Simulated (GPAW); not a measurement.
# STM contrast on B/W(100), part 2 of 2

Aim: Tersoff-Hamann images of B/W(100) at several biases.

GPAW 26.7.0; GPAW, PAW setups; slab in vacuum, relaxation (the session's first sound run).

So far. Step 2 (Relaxation): The relaxation lowered the energy of the cell by 0.849 eV (energies extrapolated to zero smearing; the optimiser's log prints free energies). The largest force left on a free atom is 0.0051 eV/Å.

## Step 3: The slab's potential

With the geometry fixed, the planar mean of the potential gives the vacuum level on each side.

This step: GPAW, PAW setups; slab in vacuum (GPAW 26.7.0).

File run.py:

```python
import json
import numpy as np
from ase import Atoms
from ase.dft.stm import STM
from gpaw import GPAW, PW

slab = Atoms(
    ['W', 'W', 'W', 'W', 'W', 'B'],
    positions=[
        [0.00000, 0.00000, 9.00000],
        [1.58000, 1.58000, 10.58000],
        [0.00000, 0.00000, 12.16000],
        [1.58000, 1.58000, 13.77674],
        [0.00000, -0.00000, 15.36997],
        [1.58000, 0.00000, 16.76973]],
    cell=[[3.16, 0.0, 0.0], [0.0, 3.16, 0.0], [0.0, 0.0, 26.20552]],
    pbc=[True, True, False])

slab.calc = GPAW(mode=PW(500), xc='PBE', kpts={'size': (10, 10, 1), 'gamma': True},
                 occupations={'name': 'fermi-dirac', 'width': 0.1}, nbands='200%',
                 convergence={'density': 1e-05}, maxiter=200,
                 poissonsolver={'dipolelayer': 'xy'},
                 symmetry={'tolerance': 1e-3}, txt='slab.txt')
result = {}
energy = slab.get_potential_energy()
fermi = slab.calc.get_fermi_level()
v = slab.calc.get_electrostatic_potential().mean((0, 1)) - fermi
n = slab.calc.get_pseudo_density().mean((0, 1))
L = slab.cell[2, 2]
z = np.arange(len(v)) * L / len(v)
low, high = slab.positions[:, 2].min(), slab.positions[:, 2].max()
below, above = np.interp([low - 6.8, high + 6.8], z, v)
slopes = [np.interp(x, z, np.gradient(v, z)) for x in (low - 6.8, high + 6.8)]
eps = np.array([[slab.calc.get_eigenvalues(k, s) for k in range(len(slab.calc.get_ibz_k_points()))]
                for s in range(slab.calc.get_number_of_spins())]) - fermi
top, bottom = eps[eps < 0].max(), eps[eps > 0].min()
dipole = slab.get_dipole_moment()[2]
print(f'energy {energy:.4f} eV, Fermi level {fermi:.4f} eV, dipole {dipole:.5f} e A')
print(f'potential 6.8 A off the faces, from the Fermi level: lower {below:.4f} eV, upper {above:.4f} eV')
print(f'slope of the potential there: lower {slopes[0]:.5f}, upper {slopes[1]:.5f} eV/A')
print(f'nearest levels on the mesh: {top:.4f} and {bottom:.4f} eV')
print('magnetic moment', round(slab.get_magnetic_moment(), 3))
result.update(energy=energy, fermi=fermi, dipole=dipole, below=below, above=above, slopes=slopes, edges=[top, bottom],
              z=z.tolist(), v=v.tolist(), n=n.tolist(), positions=slab.positions.tolist(),
              forces=slab.get_forces(apply_constraint=False).tolist(), moments=slab.get_magnetic_moments().tolist())

# Images need the states of the whole zone, up to time reversal
slab.calc = slab.calc.fixed_density(symmetry={'point_group': False}, txt='states.txt', nbands='290%',
                                    convergence={'bands': 'CBM+1.8'})
stm = STM(slab)
result['stm'] = []
for bias in [-2.0, -1.0, 1.5]:
    height = high + 3.0
    current = stm.get_averaged_current(bias, height)
    x, y, h = stm.scan(bias, current)
    i, f = divmod(height / L * stm.ldos.shape[2], 1)
    I = abs((1 - f) * stm.ldos[:, :, int(i)] + f * stm.ldos[:, :, int(i) + 1])
    print(f'bias {bias} V: mean current at 3.0 A {current:.4e}, corrugation {np.ptp(h):.4f} A')
    result['stm'].append(dict(bias=bias, current=current, h=(h - high).tolist(), I=I.tolist()))
json.dump(result, open('result.json', 'w'))
```

Run with:

```sh
> OMP_NUM_THREADS=1 OPENBLAS_NUM_THREADS=1 python run.py
```

The log of the run:

```text
energy -58.2049 eV, Fermi level 1.5310 eV, dipole -0.04643 e A
potential 6.8 A off the faces, from the Fermi level: lower 4.2604 eV, upper 5.1047 eV
slope of the potential there: lower -0.00004, upper -0.00000 eV/A
nearest levels on the mesh: -0.0001 and 0.0001 eV
magnetic moment 0.0
bias -2.0 V: mean current at 3.0 A 4.3877e-05, corrugation 0.2538 A
bias -1.0 V: mean current at 3.0 A 1.3275e-05, corrugation 0.3096 A
bias 1.5 V: mean current at 3.0 A 1.1464e-04, corrugation 0.8509 A
```

It took 13 min on 1 thread of Intel Xeon Platinum 8488C (Sapphire Rapids), shared host; peak memory 1.3 GiB.

This step gave:

| Property | Result |
| --- | --- |
| dipole along the normal | -0.04643 e·Å |
| levels nearest the Fermi level on the mesh | -1.06e-4, 9.24e-5 eV from the Fermi level |
| upper work function | 5.105 eV |
| corrugation -2 | 0.2538 Å |
| corrugation -1 | 0.3096 Å |
| corrugation 1.5 | 0.8509 Å |

The electrostatic potential energy of an electron (without an applied field's), less the Fermi level, planar mean oscillates, so the rows of the table below give means over windows of 1.64 Å about each position, cut where the curve ends. Its maxima inside the range that stand out by 2 % of the span (Å: eV): 9.8: -8.59, 11.3: -9.12, 13.0: -8.36, 14.6: -8.54, 16.3: -3.93. Its minima: 9.0: -20.0, 10.6: -20.6, 12.2: -20.6, 13.8: -20.5, 15.3: -20.2, 16.8: -6.58.

Electrostatic potential energy of an electron (without an applied field's), less the Fermi level, planar mean against z; means over each step:

```tsv
z (Å)	electrostatic potential energy of an electron (without an applied field's), less the Fermi level, planar mean (eV)
0.82	4.31
2.46	4.26
4.10	4.26
5.74	4.21
7.38	2.28
9.02	-13.0
10.66	-14.3
12.30	-14.2
13.94	-14.1
15.58	-12.6
17.22	-0.726
18.86	4.99
20.50	5.10
22.14	5.10
23.78	5.10
25.42	5.07
```

The pseudo valence density, planar mean oscillates, so the rows of the table below give means over windows of 1.59 Å about each position, cut where the curve ends. Its maxima inside the range that stand out by 2 % of the span (Å: e/Å³): 9.0: 1.34, 10.7: 1.32, 12.2: 1.37, 13.9: 1.34, 15.3: 1.34. Its minima: 9.7: 0.534, 11.4: 0.524, 12.9: 0.503, 14.6: 0.515.

Table of pseudo valence density, planar mean by z; means over each step:

z (Å), pseudo valence density, planar mean (e/Å³) and a bar:
```
     3.98       0.00 
     5.57       0.00 
     7.16       0.03 #
     8.75       0.76 ##########################
    10.34       0.88 ##############################
    11.93       0.88 ##############################
    13.52       0.87 ##############################
    15.11       0.86 #############################
    16.70       0.28 #########
    18.29       0.02 #
    19.88       0.00 
    21.47       0.00
```

Tip height over the top atom over a1 and a2. Sample bias -2 V, constant current at the mean current 3.0 Å over the top atom.

Values in Å, 12 rows by 16 columns, each cell a mean:
```
3.04 3.04 3.05 3.06 3.06 3.07 3.08 3.09 3.09 3.09 3.08 3.07 3.06 3.05 3.05 3.04
3.02 3.02 3.03 3.04 3.05 3.05 3.06 3.07 3.07 3.07 3.06 3.05 3.04 3.04 3.03 3.02
2.97 2.97 2.98 2.99 3.00 3.01 3.02 3.03 3.03 3.03 3.02 3.01 3.00 2.99 2.98 2.97
2.92 2.92 2.93 2.95 2.96 2.97 2.98 2.99 2.99 2.99 2.98 2.97 2.96 2.95 2.93 2.92
2.87 2.87 2.88 2.89 2.90 2.91 2.92 2.93 2.93 2.93 2.92 2.91 2.90 2.89 2.88 2.87
2.85 2.85 2.86 2.87 2.88 2.89 2.90 2.91 2.91 2.91 2.90 2.89 2.87 2.86 2.86 2.85
2.86 2.86 2.87 2.88 2.89 2.90 2.92 2.92 2.92 2.92 2.91 2.90 2.89 2.88 2.87 2.86
2.89 2.90 2.91 2.92 2.93 2.95 2.96 2.96 2.97 2.96 2.96 2.95 2.93 2.92 2.91 2.90
2.96 2.96 2.97 2.98 2.99 3.00 3.01 3.02 3.02 3.02 3.01 3.00 2.99 2.98 2.97 2.96
3.00 3.00 3.01 3.02 3.03 3.04 3.05 3.05 3.05 3.05 3.05 3.04 3.03 3.02 3.01 3.00
3.03 3.04 3.04 3.05 3.06 3.07 3.08 3.08 3.09 3.08 3.08 3.07 3.06 3.05 3.04 3.04
3.04 3.05 3.05 3.06 3.07 3.08 3.09 3.10 3.10 3.10 3.09 3.08 3.07 3.06 3.05 3.05
```
Columns: a1 from 0 to 0.944; rows upwards: a2 from 0 to 0.944.

Local density of states summed over the bias window over a1 and a2. Sample bias -2 V, constant height 3.0 Å over the top atom.

Ten even steps from '_' (3.00 × 1e-5 arbitrary) to '@' (6.05 × 1e-5 arbitrary):
```
******####%%%%@@@@@@@@@@%%%%####****
++******####%%%%%%%%%%%%%%####******
==++++++****##############****++++++
----======++++**********++++======--
::::::----==================----::::
......::::::--------------::::::....
______......::::::::::::::......____
__________..................________
____________..............__________
__________..................________
______......::::::::::::::......____
......::::::--------------::::::....
::::::----==================----::::
----======++++**********++++======--
==++++++****##############****++++++
++******####%%%%%%%%%%%%%%####******
******####%%%%@@@@@@@@@@%%%%####****
****####%%%%@@@@@@@@@@@@@@%%%%####**
```
Columns: a1 from 0 to 0.944; rows upwards: a2 from 0 to 0.944.

Tip height over the top atom over a1 and a2. Sample bias -1 V, constant current at the mean current 3.0 Å over the top atom.

Values in Å, 12 rows by 16 columns, each cell a mean:
```
2.99 3.00 3.01 3.04 3.06 3.07 3.09 3.11 3.11 3.11 3.09 3.07 3.05 3.03 3.01 3.00
2.97 2.98 2.99 3.02 3.04 3.06 3.07 3.09 3.09 3.09 3.07 3.06 3.04 3.02 2.99 2.98
2.92 2.93 2.95 2.98 3.00 3.03 3.04 3.05 3.06 3.05 3.04 3.02 3.00 2.98 2.95 2.93
2.87 2.88 2.91 2.94 2.97 2.99 3.01 3.03 3.03 3.03 3.01 2.99 2.97 2.93 2.90 2.88
2.83 2.84 2.86 2.89 2.92 2.95 2.98 2.99 3.00 2.99 2.98 2.95 2.92 2.88 2.86 2.84
2.81 2.82 2.84 2.87 2.90 2.94 2.96 2.98 2.98 2.98 2.96 2.93 2.90 2.87 2.84 2.82
2.83 2.83 2.85 2.88 2.91 2.95 2.97 2.99 2.99 2.99 2.97 2.94 2.91 2.88 2.85 2.83
2.86 2.86 2.88 2.92 2.95 2.98 3.00 3.01 3.02 3.01 3.00 2.98 2.95 2.91 2.88 2.86
2.91 2.92 2.94 2.97 3.00 3.02 3.04 3.05 3.05 3.05 3.04 3.02 2.99 2.97 2.94 2.91
2.95 2.96 2.98 3.00 3.03 3.05 3.06 3.07 3.08 3.07 3.06 3.05 3.03 3.00 2.98 2.96
2.99 2.99 3.01 3.03 3.05 3.07 3.09 3.10 3.11 3.10 3.09 3.07 3.05 3.03 3.01 2.99
3.00 3.00 3.02 3.04 3.06 3.08 3.10 3.12 3.12 3.11 3.10 3.08 3.06 3.04 3.02 3.00
```
Columns: a1 from 0 to 0.944; rows upwards: a2 from 0 to 0.944.

Local density of states summed over the bias window over a1 and a2. Sample bias -1 V, constant height 3.0 Å over the top atom.

Ten even steps from '_' (0.83 × 1e-5 arbitrary) to '@' (1.90 × 1e-5 arbitrary):
```
====++++**##%%@@@@@@@@@@%%##**++++==
======++**####%%@@@@@@%%####**++====
----====++**####%%%%%%####**++====--
::::----==++****######****++==----::
....::----==++++******++++==----::..
......::::--==++++++++++==--::::....
______..::::--==========--::::..____
______....::----======----::....____
________..::::----==----::::..______
______....::----======----::....____
______..::::--==========--::::..____
......::::--==++++++++++==--::::....
....::----==++++******++++==----::..
::::----==++****######****++==----::
----====++**####%%%%%%####**++====--
======++**####%%@@@@@@%%####**++====
====++++**##%%@@@@@@@@@@%%##**++++==
====++****##%%@@@@@@@@@@%%##****++==
```
Columns: a1 from 0 to 0.944; rows upwards: a2 from 0 to 0.944.

Tip height over the top atom over a1 and a2. Sample bias 1.5 V, constant current at the mean current 3.0 Å over the top atom.

Ten even steps from '_' (2.39 Å) to '@' (3.24 Å):
```
----++**##%%@@@@@@@@@@@@@@%%##**++--
::--==**##%%@@@@@@@@@@@@@@%%##**==--
::--==++####%%@@@@@@@@@@%%####++==--
::::==++**##%%%%@@@@@@%%%%##**++==::
..::--++**####%%%%%%%%%%####**++--::
....--==++**####%%%%%%####**++==--..
__..::==++**######%%######**++==::..
____::--++****##########****++--::__
____::--++++**##########**++++--::__
____::--++****##########****++--::__
__..::==++**######%%######**++==::..
....--==++**####%%%%%%####**++==--..
..::--++**####%%%%%%%%%%####**++--::
::::==++**##%%%%@@@@@@%%%%##**++==::
::--==++####%%@@@@@@@@@@%%####++==--
::--==**##%%@@@@@@@@@@@@@@%%##**==--
----++**##%%@@@@@@@@@@@@@@%%##**++--
----++**##%%@@@@@@@@@@@@@@%%##**++--
```
Columns: a1 from 0 to 0.944; rows upwards: a2 from 0 to 0.944.

Local density of states summed over the bias window over a1 and a2. Sample bias 1.5 V, constant height 3.0 Å over the top atom.

Values in units of 1e-4 arbitrary, 12 rows by 16 columns, each cell a mean:
```
0.6 0.7 0.8 1.1 1.4 1.7 2.0 2.2 2.2 2.2 2.0 1.7 1.4 1.1 0.8 0.6
0.6 0.6 0.8 1.0 1.3 1.6 1.9 2.0 2.1 2.0 1.8 1.6 1.3 1.0 0.8 0.6
0.5 0.6 0.7 0.9 1.2 1.4 1.6 1.8 1.8 1.8 1.6 1.4 1.1 0.9 0.7 0.6
0.5 0.5 0.6 0.8 1.0 1.3 1.4 1.6 1.6 1.5 1.4 1.2 1.0 0.8 0.6 0.5
0.4 0.5 0.6 0.7 0.9 1.1 1.2 1.4 1.4 1.3 1.2 1.1 0.9 0.7 0.6 0.5
0.4 0.5 0.6 0.7 0.9 1.0 1.2 1.3 1.3 1.3 1.2 1.0 0.8 0.7 0.5 0.5
0.4 0.5 0.6 0.7 0.9 1.1 1.2 1.3 1.4 1.3 1.2 1.1 0.9 0.7 0.6 0.5
0.5 0.5 0.6 0.8 1.0 1.2 1.3 1.5 1.5 1.5 1.3 1.2 1.0 0.8 0.6 0.5
0.5 0.6 0.7 0.9 1.1 1.4 1.6 1.7 1.8 1.7 1.6 1.4 1.1 0.9 0.7 0.5
0.5 0.6 0.8 1.0 1.3 1.5 1.8 1.9 2.0 1.9 1.8 1.5 1.2 1.0 0.7 0.6
0.6 0.7 0.8 1.1 1.4 1.7 2.0 2.2 2.2 2.1 1.9 1.7 1.4 1.1 0.8 0.6
0.6 0.7 0.9 1.1 1.4 1.8 2.0 2.2 2.3 2.2 2.0 1.7 1.4 1.1 0.8 0.7
```
Columns: a1 from 0 to 0.944; rows upwards: a2 from 0 to 0.944.

Force by atom:

```tsv
atom	x (eV/Å)	y (eV/Å)	z (eV/Å)	size
W1	0.00	0.00	1.30	1.30
W2	0.00	0.00	-1.35	1.35
W3	0.00	0.00	0.05	0.05
W4	0.00	0.00	0.00	0.00
W5	0.00	0.00	0.00	0.00
B6	0.00	0.00	0.01	0.01
```

The potential is flat to 4.0e-5 eV/Å where it is read, so the vacuum is wide enough.

## Step 4: A changed run

One more run, with changed settings.

File run.py:

```python
import json
import numpy as np
from ase import Atoms
from gpaw import GPAW, PW

slab = Atoms(
    ['W', 'W', 'W', 'W', 'W', 'B'],
    positions=[
        [0.00000, 0.00000, 9.00000],
        [1.58000, 1.58000, 10.58000],
        [0.00000, 0.00000, 12.16000],
        [1.58000, 1.58000, 13.77674],
        [0.00000, -0.00000, 15.36997],
        [1.58000, 0.00000, 16.76973]],
    cell=[[3.16, 0.0, 0.0], [0.0, 3.16, 0.0], [0.0, 0.0, 26.20552]],
    pbc=[True, True, False])

slab.calc = GPAW(mode=PW(500), xc='PBE', kpts={'size': (10, 10, 1), 'gamma': True},
                 occupations={'name': 'fermi-dirac', 'width': 0.1}, nbands='200%',
                 convergence={'density': 1e-05}, maxiter=75,
                 poissonsolver={'dipolelayer': 'xy'},
                 symmetry={'tolerance': 1e-3}, txt='slab.txt')
result = {}
energy = slab.get_potential_energy()
fermi = slab.calc.get_fermi_level()
v = slab.calc.get_electrostatic_potential().mean((0, 1)) - fermi
n = slab.calc.get_pseudo_density().mean((0, 1))
L = slab.cell[2, 2]
z = np.arange(len(v)) * L / len(v)
low, high = slab.positions[:, 2].min(), slab.positions[:, 2].max()
below, above = np.interp([low - 1.0, high + 1.0], z, v)
slopes = [np.interp(x, z, np.gradient(v, z)) for x in (low - 1.0, high + 1.0)]
eps = np.array([[slab.calc.get_eigenvalues(k, s) for k in range(len(slab.calc.get_ibz_k_points()))]
                for s in range(slab.calc.get_number_of_spins())]) - fermi
top, bottom = eps[eps < 0].max(), eps[eps > 0].min()
dipole = slab.get_dipole_moment()[2]
print(f'energy {energy:.4f} eV, Fermi level {fermi:.4f} eV, dipole {dipole:.5f} e A')
print(f'potential 1.0 A off the faces, from the Fermi level: lower {below:.4f} eV, upper {above:.4f} eV')
print(f'slope of the potential there: lower {slopes[0]:.5f}, upper {slopes[1]:.5f} eV/A')
print(f'nearest levels on the mesh: {top:.4f} and {bottom:.4f} eV')
print('magnetic moment', round(slab.get_magnetic_moment(), 3))
result.update(energy=energy, fermi=fermi, dipole=dipole, below=below, above=above, slopes=slopes, edges=[top, bottom],
              z=z.tolist(), v=v.tolist(), n=n.tolist(), positions=slab.positions.tolist(),
              forces=slab.get_forces(apply_constraint=False).tolist(), moments=slab.get_magnetic_moments().tolist())
json.dump(result, open('result.json', 'w'))
```

The log of the run:

```text
energy -58.2049 eV, Fermi level 1.5310 eV, dipole -0.04643 e A
potential 1.0 A off the faces, from the Fermi level: lower -0.4467 eV, upper 3.9291 eV
slope of the potential there: lower -10.57386, upper 3.35421 eV/A
nearest levels on the mesh: -0.0001 and 0.0001 eV
magnetic moment 0.0
```

It took 7.4 min on 1 thread; peak memory 0.55 GiB.

The run finished. A setting was moved off its sound value on purpose, so it serves as a test and not as the result.

The fault put into the input: the potential probed 1 A off the face (probe = 1.0).

## Step 5: Summary of results

```yaml
work_function_upper_and_lower_face: 5.105 and 4.260 eV
dipole_along_the_normal: -0.0464 e Å
corrugation_at_minus_2_v: 0.254 Å
corrugation_at_minus_1_v: 0.310 Å
corrugation_at_1p5_v: 0.851 Å
```

The corrugation at constant current is largest at 1.5 V, where the tip height varies by 0.85 Å over the cell. Negative sample bias images filled states, positive bias empty ones. The two faces differ by 0.84 eV, the step that the slab's dipole makes (e p/(ε0 A) gives 0.84 eV), so the dipole layer is needed. The images are of Tersoff-Hamann type: an s-wave tip, no tip-sample forces, heights closer than in a microscope. The cell of 9.99 Å² holds one B, started on one chosen site; other sites and coverages weren't tried. The in-plane lattice was kept as typed, which isn't the functional's own and leaves some strain; spin-orbit coupling and temperature are left out.

[Logs are printed without paths, hosts, clocks, repeated set-up lines and the standing remarks that a program may print on its own settings, such as how far it seeks lower states.]

[Hosts, paths, dates, database ids (printed as entryN), source tags and the programs' standing remarks are cut or masked in the printed files.]
